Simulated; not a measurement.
Records of electronic-structure calculations.

## Relaxing a frame of liquid hydrogen fluoride from 273 K (184 atoms)

The cell holds 184 atoms: 92 F and 92 H. Its edges and angles: a = 14.503 Å, b = 14.503 Å, c = 14.503 Å, α = 90.0°, β = 90.0°, γ = 90.0°. 92 hydrogen fluoride placed at random, at 1 g/cm^3; overlaps pushed apart, then 10 ps at 373 K with a harmonic two-site HF with charges of 0.5 e and a 12-6 site on F. Snapshot after 20 ps at 273 K and fixed volume. The density is a measured one.; then relaxed.

| Property | Result |
| --- | --- |
| method | Kohn-Sham DFT, revPBE, PAW (set soft_2), plane waves |
| program | unnamed code |
| settings of one run | cutoff 420 eV, 1×1×1 k-mesh, fixed occupations, threads 4, repeats 1×1×1 |
| cost | 3 runs, 12 min in all on 4 threads of AMD EPYC 9R45, shared host (the runs of this entry) |
| notes | One k-point samples the zone, so gaps and level spacings can miss the band edges. The program’s warnings: xc potential rough in thin density. Between filled and empty levels lie 7.83 eV (at Γ alone); a semilocal functional tends to put such gaps too low. In a disordered cell it changes from sample to sample and from frame to frame. |
| energy change in the relaxation | -105.6 meV/atom |
| r.m.s. displacement | 1.689 Å |
| largest displacement | 3.541 Å |
| free energy per atom | -413.1230 eV/atom |
| pressure | 0.1438 GPa |
| r.m.s. force component | 0.00243 eV/Å |
| spacing of highest filled and lowest empty level | 7.829 eV |
| wall time of the 3 DFT runs | 12 min |

Relaxation lowers the energy by 106 meV/atom and moves atoms by 1.7 Å r.m.s.; the r.m.s. force component goes from 0.68 to 0.0024 eV/Å, the pressure goes from 3.8 to 0.14 GPa, and the gap from 7.24 to 7.83 eV. From the first step to the last the energy fell by 19.435 eV, and the largest move was 3.54 Å (F143).

[Hosts, paths, dates, database ids (printed as entryN), source tags and the programs' standing remarks are cut or masked in the printed files.]
